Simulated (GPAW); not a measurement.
An input for GPAW 26.7.0 (SnTe (honeycomb monolayer)):

```python
import json
import numpy as np
from gpaw.mpi import world
from gpaw import GPAW

calc = GPAW('gs.gpw').fixed_density(kpts={'size': (9, 9, 1), 'gamma': True},
    nbands=81,
    convergence={'bands': 70},
    txt='nscf.txt')
calc.write('full.gpw', mode='all')
res = {}
kpts = calc.get_ibz_k_points()
res['kpts'] = kpts
res['eigenvalues'] = [calc.get_eigenvalues(kpt=k) for k in range(len(kpts))]
res['n_electrons'] = calc.get_number_of_electrons()

if world.rank == 0:
    with open('result.json', 'w') as f:
        json.dump(res, f, default=lambda x: x.tolist())
```

```sh
mpirun -n 8 gpaw python run.py
```

The stored states that it reads are on a 9×9×1 mesh. The cell holds 2 atoms: 1 Sn and 1 Te. Its edges and angles: a = 4.175 Å, b = 4.175 Å, c = 11.400 Å, α = 90.0°, β = 90.0°, γ = 120.0°. Vacuum lies along c.

Q: Estimate wall time and host memory on 8 MPI ranks of Arm Neoverse V1, shared host.

It took 18 s; on shared hardware allow 8.8 s to 35 s. Peak host memory was 1.4 GiB.

[Paths, hosts, dates, memory and timing lines, banners, echoed tables and standing remarks are left out of the program output.]

[Logs are printed without paths, hosts, clocks, repeated set-up lines and the standing remarks that a program may print on its own settings, such as how far it seeks lower states.]

[Runs of the session that timed out or met a known fault of the program may be left out.]

[Hosts, paths, dates, database ids (printed as entryN), source tags and the programs' standing remarks are cut or masked in the printed files.]
